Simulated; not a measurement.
Below: the Eliashberg function α²F against phonon energy of SrNiPt in the AlB2 type, space group P-6m2.

Level of theory: DFT PBE, scalar-relativistic, plane waves, PAW; PAW set soft_1. Settings: cutoff 420 eV, 9×9×6 k-mesh, Methfessel-Paxton occupations, smearing width 0.2 eV, 12×12×12 scattering mesh, 3×3×2 q-mesh, PAW set soft 1. This run has no spin polarisation, although Ni can carry a moment. The program's warnings: eigensolver not converged and phonon interpolation lacks quadrupole term. The resistivity is not converged: the component that moves most changes by 31 % between the two finest meshes at 300 K. No spin–orbit coupling, which matters for Pt. The structure is a hand-built model.

The structure was built from a prototype and need not be the compound's stable phase.

The Eliashberg function α²F has structure finer than the step of the table below, so its rows give means over 1 meV, whole bins alone (the curve runs from 0.124 to 31.7 meV). Peaks (meV: height): α²F 8.6: 0.106, 14.8: 0.177, 18.5: 0.351; α²F tr 8.1: 0.181, 14.0: 0.123, 15.8: 0.150, 16.5: 0.271, 18.5: 0.142, 27.5: 0.194, 31.2: 0.246.

The Eliashberg function α²F by phonon energy; means over each step:

| phonon energy (meV) | α²F | α²F tr |
| --- | --- | --- |
| 1 | 2.6e-5 | 6.7e-6 |
| 2 | 5.1e-4 | 2.9e-4 |
| 3 | 0.00221 | 0.00127 |
| 4 | 0.00372 | 0.00228 |
| 5 | 0.00449 | 0.00252 |
| 6 | 0.00486 | 0.00258 |
| 7 | 0.00476 | 0.00304 |
| 8 | 0.0463 | 0.106 |
| 9 | 0.0247 | 0.0305 |
| 10 | 0.00535 | 0.0109 |
| 11 | 0.0173 | 0.0190 |
| 12 | 0.0287 | 0.0647 |
| 13 | 0.0183 | 0.0391 |
| 14 | 0.0356 | 0.0983 |
| 15 | 0.106 | 0.0753 |
| 16 | 0.0899 | 0.137 |
| 17 | 0.0286 | 0.0812 |
| 18 | 0.0992 | 0.0593 |
| 19 | 0.0478 | 0.0196 |
| 20 | 0 | 0 |
| 21 | 0 | 0 |
| 22 | 0 | 0 |
| 23 | 0 | 0 |
| 24 | 0 | 0 |
| 25 | 0 | 0 |
| 26 | 0.00219 | 0.0102 |
| 27 | 0.0302 | 0.149 |
| 28 | 0.0274 | 0.145 |
| 29 | 0.00870 | 0.0547 |
| 30 | 0.00596 | 0.0239 |
| 31 | 0.143 | 0.173 |

What does this show?

λ = 2∫α²F(ω)/ω dω weights soft modes most: the lower half of the spectrum holds 38 % of the area but 56 % of λ. Twice the integral of α²F/ω over this curve gives λ = 0.11, half of it from below 15.3 meV. The most distinct maxima of the Eliashberg function α²F (α²F) lie at 8.6, 14.8 and 18.5 meV, the highest at 18.5 meV. The curve stands higher still at 31.7 meV, with no distinct peak there.

Cost of the run (DFPT phonons and electron-phonon coupling, PBE, SrNiPt, 3 atoms, k-mesh 9×9×6, cutoff 420 eV, q-mesh 3×3×2, dense mesh 12×12×12): 5.2 min of wall time on 4 threads of Intel Xeon Platinum 8488C (Sapphire Rapids), shared host.

[Hosts, paths, dates, database ids (printed as entryN), source tags and the programs' standing remarks are cut or masked in the printed files.]
